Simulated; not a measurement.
MoSSe/MoSSe (bilayer of trigonal-prismatic sheets), computed twice by G0W0.

The cell holds 6 atoms: 2 Mo, 2 S and 2 Se. Its edges and angles: a = 3.214 Å, b = 3.214 Å, c = 42.100 Å, α = 90.0°, β = 90.0°, γ = 120.0°. Regions: layer 1 (MoSSe), 3 atoms (1 Mo, 1 S and 1 Se); layer 2 (MoSSe), 3 atoms (1 Mo, 1 S and 1 Se). Vacuum lies along c.

```xyz
6
Lattice="3.2142 0.0000 0.0000 -1.6071 2.7836 0.0000 0.0000 0.0000 42.1000" Properties=species:S:1:pos:R:3
Mo    0.0000    1.8557   18.0318
S     1.6071    0.9279   19.5649
Se    1.6071    0.9279   16.3226
Mo    1.6071    0.9279   24.2432
S     0.0000    1.8557   25.7774
Se    0.0000    1.8557   22.5346
```

The structure was relaxed with PBE-D3(BJ). The runs that relaxed it are not among those shown.

The first (start PBE, 6×6×1 mesh, 555 empty bands, screening to 75 eV, PAW set soft_1 files; 4 threads of Intel Xeon Platinum 8375C at 2.90GHz (Ice Lake), shared host) gave, on its mesh: starting gap 0.87 eV, G0W0 gap 1.34 eV, mean of 1 + 4πα/V (set by the cell height) 4.10, 9 min.

Q: The second changes empty bands from 555 to 224 and screening cutoff (eV) from 75.0 to 41. What does it give?

It gave: starting gap 0.87 eV, G0W0 gap 1.29 eV, mean of 1 + 4πα/V (set by the cell height) 4.14, 95 s. The G0W0 gap moves by −0.05 eV, −0.0001 eV from the start and −0.05 eV from the correction. Σc changes by +0.34 eV at the valence top and +0.29 eV at the conduction bottom, and Σx − Vxc between them by +0.0001 eV.

Limits: not at the basis limit; coarse mesh for a sheet; no spin-orbit coupling.

[Paths, hosts, dates, memory and timing lines, banners, echoed tables and standing remarks are left out of the program output.]

[Logs are printed without paths, hosts, clocks, repeated set-up lines and the standing remarks that a program may print on its own settings, such as how far it seeks lower states.]

[Runs of the session that timed out or met a known fault of the program may be left out.]

[Cells called generated may have been cut or substituted from an entry of the Crystallography Open Database or the Materials Project.]

[Hosts, paths, dates, database ids (printed as entryN), source tags and the programs' standing remarks are cut or masked in the printed files.]
